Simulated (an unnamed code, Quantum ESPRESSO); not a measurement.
## ZnGe (Pm-3m): faulty phonon inputs

Aim: a sound run on ZnGe (Pm-3m), then inputs with one fault each.

Main program and level: Quantum ESPRESSO 7.5; DFT PBEsol, scalar-relativistic, plane waves, GBRV ultrasoft pseudopotentials.

Most raw output is cut from this account.

The structure was built from a prototype and need not be the compound's stable phase.

## (1) Starting point

Symmetry: Pm-3m, No. 221, cubic system. Conventional cell: a = 3.227 Å, b = 3.227 Å, c = 3.227 Å, α = 90.00°, β = 90.00°, γ = 90.00°. Nearest to Ge lie 8 Zn at 2.79 Å. Nearest to Zn lie 8 Ge at 2.79 Å. Farther neighbours are not listed.

## (2) Ground state

The response is built on this ground state, so it is converged far tighter than an energy would need. Occupations are smeared.

Contents of scf.in:

```
&control
   calculation = 'scf'
   prefix = 'x'
   outdir = './tmp'
   pseudo_dir = './pseudo'
   tprnfor = .true.
   tstress = .true.
/
&system
   ibrav = 1
   celldm(1) = 6.09887745
   nat = 2
   ntyp = 2
   ecutwfc = 45.0
   ecutrho = 270.0
   occupations = 'smearing'
   smearing = 'mv'
   degauss = 0.02
/
&electrons
   conv_thr = 1.0d-12
   mixing_beta = 0.7
   electron_maxstep = 100
/
ATOMIC_SPECIES
 Ge     72.6300  Ge.upf
 Zn     65.3800  Zn.upf
ATOMIC_POSITIONS crystal
 Ge     0.000000000   0.000000000   0.000000000
 Zn     0.500000000   0.500000000   0.500000000
K_POINTS automatic
 12 12 12 0 0 0
```

Launch:

```
$ OMP_NUM_THREADS=1 mpirun -n 4 pw.x -nk 4 -in scf.in > scf.out
```

Run time: 11 s. Hardware: 4 MPI ranks of Arm Neoverse V1, shared host; 45 s of CPU time.

Read from the output:

- volume per atom: 16.81 Å³
- pressure: -0.3580 GPa
- gap on the k-mesh: 0 eV

The cell stands at -0.36 GPa, so the frequencies below are those of a cell under stress.

## (3) Zone-centre response

At q = 0 one unit cell holds all displacements; symmetry groups them into irreducible representations that are solved one by one. With smeared occupations no response to a homogeneous field can be asked.

Contents of ph.in:

```
phonons
&inputph
   prefix = 'x'
   outdir = './tmp'
   fildyn = 'g.dyn'
   tr2_ph = 1.0d-18
   alpha_mix(1) = 0.4
   nmix_ph = 8
/
0.000000000000 0.000000000000 0.000000000000
```

Launch:

```
$ OMP_NUM_THREADS=1 mpirun -n 4 ph.x -nk 4 -in ph.in > ph.out
```

Run time: 3.3 min. Hardware: 4 MPI ranks.

Numbers from this step:

- largest acoustic frequency at the zone centre before the sum rule: -30.74 cm⁻¹
- highest optical zone-centre mode (no LO-TO term): 108.2 cm⁻¹
- lowest optical zone-centre mode: 108.2 cm⁻¹

The acoustic modes at Γ come out as far as 30.7 cm⁻¹ from zero, where they should vanish, a sizeable error of basis and grid or of the response kernel of this functional.

## (4) Response at one wavevector: electron-phonon sums without their files

A fault is put into the input on purpose.

It starts from a fresh copy of the ground state of step 2.

Contents of ph.in:

```
phonons
&inputph
   prefix = 'x'
   outdir = './tmp'
   fildyn = 'b.dyn'
   tr2_ph = 1.0d-18
   alpha_mix(1) = 0.4
   nmix_ph = 8
   electron_phonon = 'interpolated'
/
0.499999999599 0.000000000000 0.499999999599
```

Elapsed: 1 s, on 4 MPI ranks.

The program refused the input: “Error in routine phq_readin (1)”.

The fault: electron-phonon sums without their files.

The sums need a metal and the stored change of the potential (fildvscf).

## (5) Self-consistent run for the response: one k-point

scf.in: that of step 2 with these lines changed.

```diff
@@ -20,5 +20,5 @@
 &electrons
-   conv_thr = 1.0d-12
+   conv_thr = 1.0d-10
    mixing_beta = 0.7
-   electron_maxstep = 100
+   electron_maxstep = 60
 /
@@ -31,2 +31,2 @@
 K_POINTS automatic
- 12 12 12 0 0 0
+ 1 1 1 0 0 0
```

Launch:

```
$ OMP_NUM_THREADS=1 mpirun -n 4 pw.x -nk 1 -in scf.in > scf.out
```

Wall time 1.5 s (4 MPI ranks); 5.6 s of CPU time.

The program raised no error, yet the settings are not those of a careful run.

The fault: one k-point; the pressure is 11.60 GPa against -0.3580 GPa in the sound run.

One point can't stand for the zone of a small cell; the mesh has to be converged.

## (6) Response at one wavevector: one k-point

The response is run on the faulty ground state of the step before.

It starts from a fresh copy of the ground state of step 5.

ph.in: that of step 4 with these lines changed.

```diff
@@ -8,3 +8,3 @@
    nmix_ph = 8
-   electron_phonon = 'interpolated'
+   niter_ph = 50
 /
```

Launch:

```
$ OMP_NUM_THREADS=1 mpirun -n 4 ph.x -nk 1 -in ph.in > ph.out
```

It took 6.7 s on 4 MPI ranks.

The program raised no error, yet the settings are not those of a careful run.

The fault: one k-point.

One point can't stand for the zone of a small cell; the mesh has to be converged.

## (7) Results

| Property | Result |
| --- | --- |
| Electron-phonon sums without their files (ph.x) | refused: Error in routine phq_readin (1) |
| One k-point (pw.x) | ran to the end; the pressure is 11.60 GPa against -0.3580 GPa in the sound run |
| One k-point (ph.x) | ran to the end |

**Reading.** An error message ends the chain for electron-phonon sums without their files. It runs on without an error for one k-point; there the results, not the exit status, have to be read.

[Host names and launcher messages were left out of these logs when they were recorded.]

[Logs are printed without paths, hosts, clocks, repeated set-up lines and the standing remarks that a program may print on its own settings, such as how far it seeks lower states.]

[Hosts, paths, dates, database ids (printed as entryN), source tags and the programs' standing remarks are cut or masked in the printed files.]
